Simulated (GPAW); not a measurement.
# zinc-blende (SiC)₁₋ₓ(GeC)ₓ at x = 0: the C K absorption edge, part 2 of 2

Aim: the C K edge in zinc-blende (SiC)₁₋ₓ(GeC)ₓ at x = 0, one member of a composition series.

GPAW 26.7.0; X-ray absorption from dipole matrix elements to empty bands, plane-wave PAW PBE.

So far. Step 2 (The field without a hole): The mesh shows a gap of 1.35 eV. The excited electron is kept all the same, so that all members of the series, with or without a gap, are treated alike.

**4. Spectrum with XCH, C atom 2**

The holes are 6.2 Å apart. In GPAW the data set carries the hole's charge, so charge=0 means a charged cell and charge=-1 a neutral one. The excited electron is kept in the cell, where it fills the lowest empty states and screens the hole. After the field has converged, empty bands are computed with the density fixed and the dipole matrix elements are summed.

The absorber has 4 Si at 1.89 Å (tetrahedral).

xas.py reads:

```python
import numpy as np
from ase import Atoms
from ase.parallel import parprint, paropen
from gpaw import GPAW, PW, FermiDirac, Mixer, MixerDif, setup_paths
from gpaw.test import gen
setup_paths.insert(0, '.')
gen('C', name='fch1s', xcname='PBE', corehole=(1, 0, 1), write_xml=True)
from gpaw.mpi import world
world.barrier()

atoms = Atoms('SiCSiCSiCSiCSiCSiCSiCSiC',
    cell=[[0, 4.36, 4.36],
     [4.36, 0, 4.36],
     [4.36, 4.36, 0]],
    scaled_positions=[[0, 0, 0],
     [0.125, 0.125, 0.125],
     [0, 0, 0.5],
     [0.125, 0.125, 0.625],
     [0, 0.5, 0],
     [0.125, 0.625, 0.125],
     [0, 0.5, 0.5],
     [0.125, 0.625, 0.625],
     [0.5, 0, 0],
     [0.625, 0.125, 0.125],
     [0.5, 0, 0.5],
     [0.625, 0.125, 0.625],
     [0.5, 0.5, 0],
     [0.625, 0.625, 0.125],
     [0.5, 0.5, 0.5],
     [0.625, 0.625, 0.625]],
    pbc=True)
atoms.calc = calc = GPAW(legacy_gpaw=True, mode=PW(500, force_complex_dtype=True), xc='PBE', setups={1: 'fch1s'},
    kpts={'size': (3, 3, 3), 'gamma': True}, occupations=FermiDirac(0.04),
    charge=-1, mixer=Mixer(0.1, 5, 50), maxiter=150,
    convergence={'density': 0.0001, 'eigenstates': 1e-6}, txt='scf.txt')
energy = atoms.get_potential_energy() + calc.get_reference_energy()
ef = calc.get_fermi_level()
out = dict(energy=energy, fermi=ef, forces=atoms.get_forces().tolist())
parprint(f'all-electron energy {energy:.4f} eV, Fermi level {ef:.4f} eV')
ev = np.array([[calc.get_eigenvalues(k, s) for k in range(len(calc.get_ibz_k_points()))] for s in range(calc.get_number_of_spins())])
out['homo'], out['lumo'], out['counts'] = ev[ev < ef].max(), ev[ev > ef].min(), sorted(set((ev < ef).sum((0, 2)).tolist()))
out['filled'] = (ev[:, 0] < ef).sum(1).tolist()

from ase.units import Ha
from gpaw.xas import dipole_matrix_elements
nb = int(calc.get_number_of_electrons() / 2) + 87
top, nb = nb, nb + 8 + nb // 12
nscf = calc.fixed_density(kpts={'size': (5, 5, 5), 'gamma': True}, nbands=nb,
    convergence={'bands': top, 'eigenstates': 5e-3}, maxiter=60, txt='nscf.txt')
cell = atoms.cell.array
ops = [cell.T @ U.T @ np.linalg.inv(cell.T) for U in nscf.wfs.kd.symmetry.op_scc]
filled = [32]  # bands filled in the ground state, by spin
E = np.arange(-6, 30, 0.1)
fwhm = np.interp(E, [4, 25], [0.9, 3.5])
Y, X, zero, highest = 0, 0, 1e9, 1e9
for spin in range(nscf.get_number_of_spins()):
    wfs = nscf.wfs
    mine = wfs.bd.get_slice()  # this rank's bands
    A = dipole_matrix_elements(wfs.setups[1])
    eps = np.zeros((wfs.kd.nibzkpts, nb))
    d = np.zeros((3, A.shape[1], wfs.kd.nibzkpts, nb), complex)
    for kpt in wfs.kpt_u:
        if kpt.s == spin and 1 in kpt.P_ani:
            eps[kpt.k, mine] = kpt.eps_n * Ha
            d[:, :, kpt.k, mine] = (kpt.weight * wfs.nspins / 2) ** 0.5 * np.inner(A, kpt.P_ani[1])
    world.sum(eps)
    world.sum(d)
    T = np.einsum('amkn,bmkn->abkn', d, d.conj()).real
    T = sum(np.einsum('ai,ijkn,bj->abkn', R, T, R) for R in ops) / len(ops)
    empty = np.ones_like(eps, bool) & (np.arange(nb) >= filled[spin])
    zero, highest = min(zero, eps[empty].min()), min(highest, eps[:, top - 1].min())
    lines = [(eps, T, empty)] if spin == 0 else lines + [(eps, T, empty)]
for eps, T, empty in lines:
    f = np.einsum('aakn->akn', T).reshape(3, -1)
    x = eps.ravel() - zero
    w = np.interp(x, E, fwhm) / 2.35482
    g = np.exp(-0.5 * ((E[:, None] - x) / w) ** 2) / (w * (2 * np.pi) ** 0.5)
    Y = Y + (f * empty.ravel()) @ g.T
    X = X + (f * ~empty.ravel()) @ g.T
out.update(E=E.round(2).tolist(), xas=Y.tolist(), xes=X.tolist(), zero=zero, valid=highest - zero, nk=len(eps), nb=nb)
for i in range(0, len(E), 10):
    parprint(f'{E[i]:7.2f}', *(f'{v:10.3e}' for v in Y[:, i]))
import json
with paropen('out.json', 'w') as f:
    json.dump(out, f)
```

Launch:

```
OMP_NUM_THREADS=1 mpirun -n 4 gpaw python xas.py
```

Numbers of over 12 decimals in the logs are rounded to 6 here.

Log:

```text
Input parameters:
  charge: -1
  convergence: {density: 0.0001,
                eigenstates: 1e-06}
  kpts: {gamma: True,
         size: (3, 3, 3)}
  maxiter: 150
  mixer: {backend: pulay,
          beta: 0.1,
          method: separate,
          nmaxold: 5,
          weight: 50}
  mode: {ecut: 500.0,
         force_complex_dtype: True,
         name: pw}
  occupations: {fixmagmom: False,
                name: fermi-dirac,
                width: 0.04}
  setups: {1: fch1s}
  xc: PBE

Initialize ...

[... PAW data sets ...]

Reference energy: -71007.407044  # eV

Spin-paired calculation

[... convergence settings ...]
Symmetries present (total): 6
  [... symmetry matrices ...]

27 k-points: 3 x 3 x 3 Monkhorst-Pack grid
6 k-points in the irreducible part of the Brillouin zone
       k-points in crystal coordinates                weights
   0:     0.00000000    0.00000000    0.00000000          1/27
   1:     0.33333333    0.00000000   -0.33333333          6/27
   2:     0.33333333    0.00000000    0.00000000          6/27
   3:     0.33333333    0.33333333   -0.33333333          6/27
   4:     0.33333333    0.33333333    0.00000000          6/27
   5:     0.33333333    0.33333333    0.33333333          2/27

Wave functions: Plane wave expansion
  Cutoff energy: 500.000 eV
  Number of coefficients (min, max): 4168, 4279
  Pulay-stress correction: 0.000000 eV/Ang^3 (de/decut=0.000000)
  Using FFTW library
  Wavefunction extrapolation:
    Improved wavefunction reuse through dual PAW basis

Occupation numbers: Fermi-Dirac:
  width: 0.0400  # eV

Eigensolver
   Davidson(niter=2)

Densities:
  Coarse grid: 32*32*32 grid
  Fine grid: 64*64*64 grid
  Total Charge: 0.000000

Density mixing:
  Method: separate
  Backend: pulay
  Linear mixing parameter: 0.1
  old densities: 5
  Width of damping distribution: 1.1
  Damping of long wavelength oscillations: 50

[... Hamiltonian set-up ...]
Number of atoms: 16
Number of atomic orbitals: 64
Number of bands in calculation: 43
Number of valence electrons: 65
Bands to converge: occupied

... initialized

Initializing position-dependent things.

Density initialized from atomic densities
Creating initial wave functions:
  43 bands from LCAO basis set

                        C
                 C
                     Si
              Si   C
            C         C
               SC
         Si        Si
            Si   C
          C
              Si
       Si

Atomic positions and initial magnetic moments

Positions:
   0 Si     0.000000    0.000000    0.000000    ( 0.0000,  0.0000,  0.0000)
   1 C      1.090000    1.090000    1.090000    ( 0.0000,  0.0000,  0.0000)
   2 Si     2.180000    2.180000    0.000000    ( 0.0000,  0.0000,  0.0000)
   3 C      3.270000    3.270000    1.090000    ( 0.0000,  0.0000,  0.0000)
   4 Si     2.180000    0.000000    2.180000    ( 0.0000,  0.0000,  0.0000)
   5 C      3.270000    1.090000    3.270000    ( 0.0000,  0.0000,  0.0000)
   6 Si     4.360000    2.180000    2.180000    ( 0.0000,  0.0000,  0.0000)
[...]
13 C      3.270000    3.270000    5.450000    ( 0.0000,  0.0000,  0.0000)
  14 Si     4.360000    4.360000    4.360000    ( 0.0000,  0.0000,  0.0000)
  15 C      5.450000    5.450000    5.450000    ( 0.0000,  0.0000,  0.0000)

Unit cell:
           periodic     x           y           z      points  spacing
  1. axis:    yes    0.000000    4.360000    4.360000    32     0.1573
  2. axis:    yes    4.360000    0.000000    4.360000    32     0.1573
  3. axis:    yes    4.360000    4.360000    0.000000    32     0.1573

  Lengths:   6.165971   6.165971   6.165971
  Angles:   60.000000  60.000000  60.000000

Effective grid spacing dv^(1/3) = 0.1717

iter:   1  -150.530465
iter:   2  -142.934252   -1.36  -0.60
iter:   3  -134.192379   -0.56  -0.68
iter:   4  -134.330021   -1.44  -1.09
iter:   5  -134.294222   -2.13  -1.24
iter:   6  -134.340422   -1.66  -1.46
iter:   7  -134.135357   -2.04  -1.71
iter:   8  -134.129865   -4.07  -2.30
iter:   9  -134.131202c  -3.48  -2.44
iter:  10  -134.127066c  -3.86  -2.45
iter:  11  -134.127103c  -5.00  -2.92
iter:  12  -134.127023c  -4.74  -3.08
iter:  13  -134.126999c  -5.67  -3.37
iter:  14  -134.127066c  -6.15c -3.47
iter:  15  -134.127062c  -7.49c -3.78
iter:  16  -134.127038c  -6.91c -3.82
iter:  17  -134.127042c  -8.24c -3.97
iter:  18  -134.127035c  -7.35c -4.04c

Converged after 18 iterations.

Dipole moment: (-11.063150, -11.063150, -11.063150) |e|*Ang

Energy contributions relative to reference atoms: (reference = -71007.407044)

Kinetic:       +128.134677
Potential:     -113.853516
External:        +0.000000
XC:            -148.215052
Entropy (-ST):   -0.030909
Local:           -0.177688
SIC:             +0.000000
--------------------------
Free energy:   -134.142489
Extrapolated:  -134.127035

Showing only first 2 kpts
 Kpt  Band  Eigenvalues  Occupancy
  0    30      8.16204    2.00000
  0    31      8.16213    2.00000
  0    32      9.36090    2.00000
  0    33      9.50330    2.00000

  1    30      6.54781    2.00000
  1    31      7.72492    2.00000
  1    32     11.83142    0.00000
[...]
Fermi level: 10.75378

No gap
No difference between direct/indirect transitions

Forces in eV/Ang:
  0 Si   -0.93995   -0.93995   -0.93995
  1 C     0.00006    0.00006    0.00006
  2 Si    0.93993    0.93993   -0.93995
  3 C     0.00001    0.00001    0.20480
  4 Si    0.93993   -0.93995    0.93993
  5 C     0.00001    0.20480    0.00001
  6 Si   -0.04201    0.04200    0.04200
[...]
13 C     0.00001    0.00001   -0.20480
 14 Si   -0.04201   -0.04201   -0.04201
 15 C     0.00001    0.00001    0.00001
Scalar-relativistic atomic PBE calculation for C (Carbon, Z=6)
Core hole in 1s state (1s occupation: 1.0)
300 radial gridpoints.
|------------------------------------------------|
|------------------------------------------------|
[... the atom generator's iteration count ...]

Energy contributions:
-------------------------
Kinetic:      +26.485384
XC:            -3.485579
Potential:    -49.578981
-------------------------
Total:        -26.579177

state      eigenvalue         ekin         rmax
-----------------------------------------------
1s^1.0 :   -12.360196    17.354082        0.168
2s^2.0 :    -1.099219     2.380344        1.061
2p^2.0 :    -0.784094     2.185307        0.924
-----------------------------------------------
(units: Bohr and Hartree)

Generating PAW setup
Kinetic energy of the core from tauc = 17.362309
Cutoffs:
rc(s)=1.200
rc(p)=1.200
rc(d)=1.200
rc(vbar)=1.080
rc(comp)=1.200
rc(nct)=1.200

Kinetic energy of the core states: 17.354082
Charge: 1.0
Core electrons: 1.0
Valence electrons: 4.0
Pseudo-core charge: 0.009353
Shape function alpha=6.944
Pseudo-electron charge 3.959458
state    eigenvalue         norm
--------------------------------
2s(2) :    -1.099219     1.082315
*s    :    -0.099219
2p(2) :    -0.784094     0.892738
*p    :     0.215906
*d    :     0.000000
--------------------------------

Diagonalizing with gridspacing h=0.050

state   all-electron     PAW
-------------------------------
2s:      -1.099219    -1.100079
2p:      -0.784094    -0.785584
*d:                   -0.070724
*f:                   -0.014625
-------------------------------
all-electron energy -71141.5341 eV, Fermi level 10.7538 eV
[...]
27.00  1.342e-04  1.342e-04  1.342e-04
  28.00  1.465e-04  1.465e-04  1.465e-04
  29.00  1.553e-04  1.553e-04  1.553e-04
```

Elapsed: 58 s, on 4 MPI ranks of Arm Neoverse V1, shared host; peak memory 0.34 GiB; 3.9 min of CPU time.

The C K spectrum, C atom 2, excited-electron core hole (neutral cell) (energy from the bottom of the conduction band, which holds the excited electron; intensity scaled to a mean of 1 over the first 20 eV):

```
E (eV)  intensity
  -2.0       0.00
  -1.5       0.00
  -1.0       0.00
  -0.5       0.00
   0.0       0.01
   0.5       0.03
   1.0       0.10
   1.5       0.25
   2.0       0.47
   2.5       0.85
   3.0       1.25
   3.5       1.22
   4.0       1.13
   4.5       1.01
   5.0       1.10
   5.5       1.69
   6.0       1.96
   6.5       1.91
   7.0       1.87
   7.5       1.97
   8.0       2.17
   8.5       2.20
   9.0       1.91
   9.5       1.49
  10.0       1.19
  10.5       1.14
  11.0       1.27
  11.5       1.33
  12.0       1.13
  12.5       0.78
  13.0       0.47
  13.5       0.31
  14.0       0.27
  14.5       0.30
  15.0       0.34
  15.5       0.37
  16.0       0.39
  16.5       0.42
  17.0       0.48
  17.5       0.61
  18.0       0.78
  18.5       0.96
  19.0       1.09
  19.5       1.13
  20.0       1.08
  20.5       0.97
  21.0       0.86
  21.5       0.79
  22.0       0.75
  22.5       0.74
  23.0       0.73
  23.5       0.70
  24.0       0.67
  24.5       0.62
```

Main maxima below 24 eV (height): 3.2 eV (1.27), 6.1 eV (1.96), 8.3 eV (2.23), 11.4 eV (1.34) and 19.4 eV (1.13). A K edge sees empty p states on the absorber.

The total-energy difference is 289.90 eV. One term is added: -6.71 eV, since the hole is spin-paired here and a spin-polarised one costs that much less in the free atom (computed apart). The photon energy is then 283.19 eV. The functional leaves an error of a few eV in such absolute values.

**5. Reference energy of the cell**

The absorbing element, whose data set is made anew, changes for the next run, so it gets a reference energy of its own.

scf.py reads:

```python
import numpy as np
from ase import Atoms
from ase.parallel import parprint, paropen
from gpaw import GPAW, PW, FermiDirac, Mixer, MixerDif, setup_paths
from gpaw.test import gen
setup_paths.insert(0, '.')
gen('Si', name='nch1s', xcname='PBE', corehole=(1, 0, 0), write_xml=True)
from gpaw.mpi import world
world.barrier()

atoms = Atoms('SiCSiCSiCSiCSiCSiCSiCSiC',
    cell=[[0, 4.36, 4.36],
     [4.36, 0, 4.36],
     [4.36, 4.36, 0]],
    scaled_positions=[[0, 0, 0],
     [0.125, 0.125, 0.125],
     [0, 0, 0.5],
     [0.125, 0.125, 0.625],
     [0, 0.5, 0],
     [0.125, 0.625, 0.125],
     [0, 0.5, 0.5],
     [0.125, 0.625, 0.625],
     [0.5, 0, 0],
     [0.625, 0.125, 0.125],
     [0.5, 0, 0.5],
     [0.625, 0.125, 0.625],
     [0.5, 0.5, 0],
     [0.625, 0.625, 0.125],
     [0.5, 0.5, 0.5],
     [0.625, 0.625, 0.625]],
    pbc=True)
atoms.calc = calc = GPAW(legacy_gpaw=True, mode=PW(500, force_complex_dtype=True), xc='PBE', setups={0: 'nch1s'},
    kpts={'size': (3, 3, 3), 'gamma': True}, occupations=FermiDirac(0.02),
    charge=0, mixer=Mixer(0.1, 5, 50), maxiter=150,
    convergence={'density': 0.0001, 'eigenstates': 1e-6}, txt='scf.txt')
energy = atoms.get_potential_energy() + calc.get_reference_energy()
ef = calc.get_fermi_level()
out = dict(energy=energy, fermi=ef, forces=atoms.get_forces().tolist())
parprint(f'all-electron energy {energy:.4f} eV, Fermi level {ef:.4f} eV')
ev = np.array([[calc.get_eigenvalues(k, s) for k in range(len(calc.get_ibz_k_points()))] for s in range(calc.get_number_of_spins())])
out['homo'], out['lumo'], out['counts'] = ev[ev < ef].max(), ev[ev > ef].min(), sorted(set((ev < ef).sum((0, 2)).tolist()))
out['filled'] = (ev[:, 0] < ef).sum(1).tolist()
import json
with paropen('out.json', 'w') as f:
    json.dump(out, f)
```

Launch:

```
OMP_NUM_THREADS=1 mpirun -n 4 gpaw python scf.py
```

Log:

```text
Input parameters:
  convergence: {density: 0.0001,
                eigenstates: 1e-06}
  kpts: {gamma: True,
         size: (3, 3, 3)}
  maxiter: 150
  mixer: {backend: pulay,
          beta: 0.1,
          method: separate,
          nmaxold: 5,
          weight: 50}
  mode: {ecut: 500.0,
         force_complex_dtype: True,
         name: pw}
  occupations: {fixmagmom: False,
                name: fermi-dirac,
[...]
--------------------------------
3s(2) :    -0.397334     1.109262
*s    :     0.602666
3p(2) :    -0.149969     1.005769
*p    :     0.850031
*d    :     0.000000
--------------------------------

Diagonalizing with gridspacing h=0.050

state   all-electron     PAW
-------------------------------
3s:      -0.397334    -0.397486
3p:      -0.149969    -0.150100
*d:                    0.031888
*f:                    0.068154
-------------------------------
all-electron energy -71431.4330 eV, Fermi level 8.9289 eV
[key lines of the parts left out:]
Converged after 15 iterations.
Dipole moment: (-10.541674, -10.541674, -10.541674) |e|*Ang
Free energy:   -119.653880
Fermi level: 8.92887
```

The job ended after 10 s (4 MPI ranks; peak memory 0.27 GiB; 40 s of CPU time).

Reference energy: -71431.433 eV with the cores included.

**6. Spectrum with XCH, Si atom 1**

The holes are 6.2 Å apart. The excited electron is kept in the cell, where it fills the lowest empty states and screens the hole. After the field has converged, empty bands are computed with the density fixed and the dipole matrix elements are summed.

The absorber has 4 C at 1.89 Å (tetrahedral).

xas.py, as its differences from that of step 4:

```diff
@@ -6,3 +6,3 @@
 setup_paths.insert(0, '.')
-gen('C', name='fch1s', xcname='PBE', corehole=(1, 0, 1), write_xml=True)
+gen('Si', name='fch1s', xcname='PBE', corehole=(1, 0, 1), write_xml=True)
 from gpaw.mpi import world
@@ -31,3 +31,3 @@
     pbc=True)
-atoms.calc = calc = GPAW(legacy_gpaw=True, mode=PW(500, force_complex_dtype=True), xc='PBE', setups={1: 'fch1s'},
+atoms.calc = calc = GPAW(legacy_gpaw=True, mode=PW(500, force_complex_dtype=True), xc='PBE', setups={0: 'fch1s'},
     kpts={'size': (3, 3, 3), 'gamma': True}, occupations=FermiDirac(0.04),
@@ -58,3 +58,3 @@
     mine = wfs.bd.get_slice()  # this rank's bands
-    A = dipole_matrix_elements(wfs.setups[1])
+    A = dipole_matrix_elements(wfs.setups[0])
     eps = np.zeros((wfs.kd.nibzkpts, nb))
@@ -62,5 +62,5 @@
     for kpt in wfs.kpt_u:
-        if kpt.s == spin and 1 in kpt.P_ani:
+        if kpt.s == spin and 0 in kpt.P_ani:
             eps[kpt.k, mine] = kpt.eps_n * Ha
-            d[:, :, kpt.k, mine] = (kpt.weight * wfs.nspins / 2) ** 0.5 * np.inner(A, kpt.P_ani[1])
+            d[:, :, kpt.k, mine] = (kpt.weight * wfs.nspins / 2) ** 0.5 * np.inner(A, kpt.P_ani[0])
     world.sum(eps)
```

Launch:

```
OMP_NUM_THREADS=1 mpirun -n 4 gpaw python xas.py
```

Log:

```text
Input parameters:
  charge: -1
  convergence: {density: 0.0001,
                eigenstates: 1e-06}
  kpts: {gamma: True,
         size: (3, 3, 3)}
  maxiter: 150
  mixer: {backend: pulay,
          beta: 0.1,
          method: separate,
          nmaxold: 5,
          weight: 50}
  mode: {ecut: 500.0,
         force_complex_dtype: True,
         name: pw}
  occupations: {fixmagmom: False,
[...]
*p    :     0.471994
*d    :     0.000000
--------------------------------

Diagonalizing with gridspacing h=0.050

state   all-electron     PAW
-------------------------------
3s:      -0.832019    -0.832268
3p:      -0.528006    -0.528057
*d:                   -0.145245
*f:                   -0.019937
-------------------------------
all-electron energy -69578.1358 eV, Fermi level 10.6227 eV
[...]
28.00  3.701e-06  3.701e-06  3.701e-06
  29.00  3.578e-06  3.578e-06  3.578e-06
[key lines of the parts left out:]
Converged after 15 iterations.
Dipole moment: (-11.242155, -11.242155, -11.242155) |e|*Ang
Free energy:   -127.776946
Fermi level: 10.62268
```

Elapsed: 36 s, on 4 MPI ranks; peak memory 0.29 GiB.

The Si K spectrum, Si atom 1, excited-electron core hole (neutral cell) (energy from the bottom of the conduction band, which holds the excited electron; intensity scaled to a mean of 1 over the first 20 eV):

```
E (eV)  intensity
  -2.0       0.00
  -1.0       0.00
   0.0       0.04
   1.0       0.33
   2.0       0.83
   3.0       0.77
   4.0       1.67
   5.0       1.95
   6.0       2.71
   7.0       1.15
   8.0       0.91
   9.0       0.75
  10.0       0.73
  11.0       0.85
  12.0       0.68
  13.0       0.42
  14.0       0.42
  15.0       0.42
  16.0       0.45
  17.0       0.80
  18.0       1.48
  19.0       1.85
  20.0       1.45
  21.0       0.86
  22.0       0.56
  23.0       0.46
  24.0       0.44
```

Main maxima below 24 eV (height): 2.4 eV (0.99), 4.2 eV (1.73), 5.7 eV (2.91), 11.1 eV (0.86) and 19.0 eV (1.85). 

The total-energy difference is 1853.30 eV. One term is added: -14.97 eV, since the hole is spin-paired here and a spin-polarised one costs that much less in the free atom (computed apart). The photon energy is then 1838.33 eV. The tabulated edge of the element is 1839 eV. The functional leaves an error of a few eV in such absolute values.

**7. Outcome**

* absorber and edge: C K, atom 2 of the ground-state input (counted from 1)
* surroundings: 4 Si at 1.89 Å (tetrahedral)
* highest intensity below 16 eV: 8.3 eV above the zero, height 2.23
* photon energy of the zero, with the added terms: 283.2 eV (raw 289.9 eV; uncertain by a few eV)

**Reading.** The C K edge of atom 2, with 4 Si at 1.89 Å (tetrahedral), has its highest intensity of the first 16 eV at 8.3 eV above the zero, near 291 eV in photon energy (uncertain by a few eV), 2.2 times the mean level of the first 20 eV (Gaussian full width 0.9 eV up to 4 eV, rising linearly to 3.5 eV at 25 eV). The holes are only 6.2 Å apart, so the shape is probably not converged with cell size; no larger cell was run here. The mesh is coarse (0.25 Å⁻¹ between points), so small maxima may be mesh ripples.

[Banner, clock and machine lines of the logs are left out without a mark of their own.]

[Logs are printed without paths, hosts, clocks, repeated set-up lines and the standing remarks that a program may print on its own settings, such as how far it seeks lower states.]

[Hosts, paths, dates, database ids (printed as entryN), source tags and the programs' standing remarks are cut or masked in the printed files.]

[Lists of maxima count a maximum above −3 eV only where it reaches 4 % of the highest in the window and stands out from its surroundings by 2 % of it (1.5 % where it reaches 55 %); shoulders and weaker maxima are passed over, and of the rest the first, up to two pre-edge ones and the few strongest are named.]
